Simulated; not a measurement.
Os(0001) / 4.5 Å / 3 layers Re(0001) / 4.5 Å / Os(0001): current against voltage. The cell holds 27 atoms: 24 Os and 3 Re. Cell: a = 2.734 Å, b = 2.734 Å, c = 75.062 Å, α = 90.0°, β = 90.0°, γ = 120.0°. It derives from Os and Re. Regions: left lead, 12 atoms (12 Os); right lead, 12 atoms (12 Os); film, 3 atoms (3 Re). Vacuum lies along c. The calculation used plane-wave DFT, PBE, PAW files; density and current solved under bias between two reservoirs (Landauer), atoms on ideal sites; PAW set soft_1, with cutoff 420 eV, 8×8×1 k-mesh, Fermi-Dirac occupations, smearing width 0.1 eV, lead face Os(0001), film Re(0001), film layers 3, gap left 4.5 Å, gap right 4.5 Å, PAW set soft 1 in one of its runs. The conductance at 0 V, with the probe is 9.1e13 S/m², the current density at 0.5 V, with the probe is 4.64e13 A/m² and the voltage drop at 0.5 V, with the probe is 0.453 V. It took 2 runs, 12 min in all on 4 threads of AMD EPYC 9R14 (Zen 4), shared host (the runs of this entry). With the voltage probe the junction passes 4.6e13 A/m² at 0.5 V and has a conductance of 9.1e13 S/m² at 0 V. With 0.076 G0 per surface cell the junction lies between tunnelling and contact. The program's warnings: xc potential rough in thin density. On every other k-point the current without the probe differs by up to 65 % (at 0.5 V), so these currents give the order of magnitude alone. Spin-orbit coupling is left out, which matters for Os and Re.

[Hosts, paths, dates, database ids (printed as entryN), source tags and the programs' standing remarks are cut or masked in the printed files.]
